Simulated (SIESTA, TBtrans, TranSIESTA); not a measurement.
# Bi chain with one bond drawn out by 0.3 Å: electron transport, first of a series, part 5 of 5

How does the conductance change along a series of junctions, the first being Bi chain with one bond drawn out by 0.3 Å? The current runs along the third cell vector; the first and last atoms are layers of the leads.

SIESTA 5.4.2, TranSIESTA 5.4.2 and TBtrans 5.4.2; PBE, numerical atomic orbitals (SZP), PseudoDojo norm-conserving files converted to PSML; Green functions with half-infinite leads (the session's first sound run).

So far, transmission at the Fermi level: step 4 (T(E) at 0 V, case stretch 0.3 Å) 2.73; step 16 (another cell, case stretch 1.8 Å, bias 0.5 V) 0.213; step 17 (another cell, case stretch 2.5 Å) 0.0339; step 19 (another cell, case stretch 2.5 Å, bias 0.5 V) 0.0335; step 20 (another cell, case stretch 3.2 Å) 0.00312.

### 22. Self-consistent junction under bias, box 9 × 9 × 32.2 Å, case stretch 3.2 Å, bias 0.5 V

This step: PBE, numerical atomic orbitals (SZP), PseudoDojo norm-conserving files converted to PSML; open system by non-equilibrium Green functions (TranSIESTA 5.4.2).

At this level the bias starts from its own zero-bias density: 0.5 V.

Contents of DEV.fdf:

```
SystemLabel DEV
NumberOfAtoms 10
NumberOfSpecies 1
%block ChemicalSpeciesLabel
  1 83 Bi
%endblock ChemicalSpeciesLabel
LatticeConstant 1.0 Ang
%block LatticeVectors
  9.000000 0.000000 0.000000
  0.000000 9.000000 0.000000
  0.000000 0.000000 32.200000
%endblock LatticeVectors
AtomicCoordinatesFormat Ang
%block AtomicCoordinatesAndAtomicSpecies
  4.500000 4.500000 1.450000 1
  4.500000 4.500000 4.350000 1
  4.500000 4.500000 7.250000 1
  4.500000 4.500000 10.150000 1
  4.500000 4.500000 13.050000 1
  4.500000 4.500000 19.150000 1
  4.500000 4.500000 22.050000 1
  4.500000 4.500000 24.950000 1
  4.500000 4.500000 27.850000 1
  4.500000 4.500000 30.750000 1
%endblock AtomicCoordinatesAndAtomicSpecies
XC.Functional GGA
XC.Authors PBE
PAO.BasisSize SZP
PAO.EnergyShift 0.01 Ry
PAO.SplitNorm 0.15
Mesh.Cutoff 250 Ry
ElectronicTemperature 300 K
Spin non-polarized
MaxSCFIterations 120
SCF.MustConverge true
SCF.DM.Tolerance 0.002
SCF.H.Tolerance 0.03 eV
TS.SCF.DM.Tolerance 0.0001
TS.SCF.H.Tolerance 3.675e-04 Ry
SCF.Mixer.Method Pulay
SCF.Mixer.Weight 0.1
SCF.Mixer.History 4
WriteMullikenPop 1
%block kgrid.MonkhorstPack
  1 0 0 0.0
  0 1 0 0.0
  0 0 5 0.0
%endblock kgrid.MonkhorstPack
%block TS.Elecs
  Left
  Right
%endblock TS.Elecs
%block TS.Elec.Left
  HS ELEC.TSHS
  chemical-potential Left
  semi-inf-direction -A3
  electrode-position 1
  bulk true
  Eta 0.0001 eV
  Out-of-core true
  tbt.Out-of-core false
%endblock TS.Elec.Left
%block TS.Elec.Right
  HS ELEC.TSHS
  chemical-potential Right
  semi-inf-direction +A3
  electrode-position end -1
  bulk true
  Eta 0.0001 eV
  Out-of-core true
  tbt.Out-of-core false
%endblock TS.Elec.Right
%block TS.ChemPots
  Left
  Right
%endblock TS.ChemPots
%block TS.ChemPot.Left
  mu V/2
  contour.eq
    begin
      C-Left
      T-Left
    end
%endblock TS.ChemPot.Left
%block TS.Contour.C-Left
  part circle
  from -50.0 eV + V/2 to -10 kT + V/2
  points 25
  method g-legendre
%endblock TS.Contour.C-Left
%block TS.Contour.T-Left
  part tail
  from prev to inf
  points 10
  method g-fermi
%endblock TS.Contour.T-Left
%block TS.ChemPot.Right
  mu -V/2
  contour.eq
    begin
      C-Right
      T-Right
    end
%endblock TS.ChemPot.Right
%block TS.Contour.C-Right
  part circle
  from -50.0 eV - V/2 to -10 kT - V/2
  points 25
  method g-legendre
%endblock TS.Contour.C-Right
%block TS.Contour.T-Right
  part tail
  from prev to inf
  points 10
  method g-fermi
%endblock TS.Contour.T-Right
TS.Elecs.Neglect.Principal true
TS.Contours.Eq.Pole 2.5 eV
%block TS.Contours.nEq
  neq
%endblock TS.Contours.nEq
%block TS.Contour.nEq.neq
  part line
  from -|V|/2 - 5 kT to |V|/2 + 5 kT
  delta 0.02 eV
  method mid-rule
%endblock TS.Contour.nEq.neq
SaveElectrostaticPotential true
DM.UseSaveDM true
SolutionMethod transiesta
TS.Voltage 0.5 eV
TS.SCF.dQ.Converge false
TS.Contours.nEq.Eta 0.005 eV
```

Run with:

```console
$ OMP_NUM_THREADS=1 mpirun -n 2 siesta DEV.fdf > s5.scf0.5.out
```

The program printed:

```text
[...]
initatomlists: Number of atoms, orbitals, and projectors:     10   140   180
siesta: k-grid: Number of k-points = 3
ts: Voltage                                         =    0.5000 Volts
Attempting to read DM, EDM from TSDE file... Succeeded...
InitMesh: MESH = 90 x 90 x 320 = 2592000
[...]
iscf     Eharris(eV)        E_KS(eV)     FreeEng(eV)     dDmax    Ef(eV) dHmax(eV)
[...]
ts-scf:    7   -26189.175267   -26189.169420   -26189.169420  0.000430 -4.185384  0.010435
ts-q:    59.257    44.270     0.728    44.270     0.724  0.809E-02
[...]
ts-q:    59.256    44.270     0.728    44.270     0.724  0.770E-02
ts-scf:   10   -26189.169036   -26189.168924   -26189.168924  0.000037 -4.185384  0.002374
[...]
SCF Convergence by DM+H criterion
max |DM_out - DM_in|         :     0.0000372981
max |H_out - H_in|      (eV) :     0.0023735129
     Q(TS) - Q(dev)          :     0.0076998655
SCF cycle converged after 10 iterations
Total charge                  [Q]  :    150.00770
Excess charge                [dQ]  :  7.69987E-03
siesta:         Total =  -22300.233943
siesta:         Fermi =      -4.185384
dhscf: Vacuum level (max, mean) =    0.304842   -0.107815 eV
Job completed
```

It took 32 s on 2 MPI ranks of Intel Xeon Platinum 8259CL at 2.50GHz (Skylake/Cascade Lake), shared host; peak memory 0.69 GiB.

The open region is not held to a fixed charge; it ends 0.0077 electron over neutrality, which is small.

### 23. Transmission and current under bias, box 9 × 9 × 32.2 Å, case stretch 3.2 Å, bias 0.5 V

This step: PBE, numerical atomic orbitals (SZP), PseudoDojo norm-conserving files converted to PSML; open system by non-equilibrium Green functions (TBtrans 5.4.2).

Contents of TBT.fdf:

```
TS.Voltage 0.5 eV
%block TBT.k
  1 0 0 0.0
  0 1 0 0.0
  0 0 1 0.0
%endblock TBT.k
%block TBT.Contour.line
  from -2.0125 eV to 2.0125 eV
  delta 0.025 eV
  method mid-rule
%endblock TBT.Contour.line
TBT.T.Bulk true
TBT.DOS.Gf true
TBT.T.Eig 3
TBT.Elecs.Eta 0.0001 eV
TBT.DOS.A true
TBT.Current.Orb true
%include DEV.fdf
```

Run with:

```console
$ OMP_NUM_THREADS=1 mpirun -n 2 tbtrans TBT.fdf > s5.tbt0.5.out
```

The program printed:

```text
[set-up: chosen lines alone; mixer, timer, moment and ruler lines and repeats of a warning are left out throughout]
                           *  WELCOME TO TBtrans  *
reinit: Reading from file TBT.fdf
reinit: System Label: DEV
tbt: Number of transport k-points = 1
tbt: Electronic temperature (reference)             =  300.0000 K
tbt: Voltage                                        =    0.5000 Volts
tbt:           >> Electrodes <<
tbt: >> Left
tbt:   Chemical shift                               =    0.250000 eV
tbt:   Electronic temperature                       =  300.000000 K
[...]
tbt:   Chemical shift                               =   -0.250000 eV
tbt:   Electronic temperature                       =  300.000000 K
tbt:   Electrode self-energy imaginary Eta          =  0.1000E-03 eV
ts:              >> TBtrans contour <<
 Left principal cell is perfect!
 Right principal cell is perfect!
Region (4): [A]-device
  [ 4 -- 7 ]
  [ 1 -- 3 ]
  [ 4 -- 5 ]
  [ 8 -- 10 ]
  [ 6 -- 7 ]
Region (4): [TRI] device region
tbt: [memory] sum of electrode and sparse: 395.531 kB
tbt: Estimated file size of DEV.TBT.nc: 1.196 MB
[...]
Currents (ensure entire Fermi function window):
Left -> Right, V [V] / I [A]: 0.500000     V / 0.601882E-07 A
Left -> Right, V [V] / P [W]: 0.500000     V / -.141123E-07 W
```

The job ended after 2.7 s (2 MPI ranks; peak memory 0.22 GiB).

The current is 0.120 μA for both spins, so I/V is 0.00311 G0. TBtrans prints one spin, half of that. By hand: Landauer's sum over the window from -0.25 to 0.25 eV: T at five even points is 0.00260, 0.00284, 0.00310, 0.00337, 0.00364, Simpson's rule gives a mean of 0.00311, and I ≈ 77.48 µS × 0.00311 × 0.5 V = 0.120 μA, with sharp Fermi edges.

### 24. Trend over the series

This step: conductance over a series of junctions (SIESTA post-processed).

The members are gathered to read the trend.

Table of conductance by stretch:

```tsv
stretch (Å)	conductance (G0 = 2e²/h, a cell)
0.30	2.73
0.70	1.82
1.20	0.796
1.80	0.217
2.50	0.0339
3.20	0.00312
```

The thermopower by stretch:

```tsv
stretch (Å)	thermopower (μV/K)
0.30	-0.313
0.70	-1.19
1.20	-2.11
1.80	-3.10
2.50	-4.12
3.20	-4.95
```

### 25. What came out

| Quantity | Value |
| --- | --- |
| conductance, stretch 0.3 Å | 2.73 G₀ |
| conductance, stretch 3.2 Å | 0.00312 G₀ |

The conductance goes from 2.73 to 0.00312 G0 as the stretch goes from 0.3 to 3.2 Å, falling at every step. In the case stretch 0.3 Å the junction passes 91 % of what the lead's channels allow, close to ballistic. The geometry stands as built, unrelaxed; at zero bias the first case bears forces up to 0.57 eV/Å on atoms away from the electrode layers. The gap nears the reach of the confined orbitals, which cut the vacuum tails short, so tunnelling comes out too weak there. The leads are evenly spaced chains of single atoms, an idealisation: real ones can dimerise or buckle, and some carry moments. Spin-orbit coupling is left out. Of the session's 31 records, 9 are not shown: repeated electrode runs and relaxations, cycles of the same form as earlier ones, some side tests of settings, or summaries that rest on unsound runs.

[Logs are printed without paths, hosts, clocks, repeated set-up lines and the standing remarks that a program may print on its own settings, such as how far it seeks lower states.]

[Hosts, paths, dates, database ids (printed as entryN), source tags and the programs' standing remarks are cut or masked in the printed files.]

[The hand estimate by Mott's formula is printed only where it lies within 25 % of the full integral.]
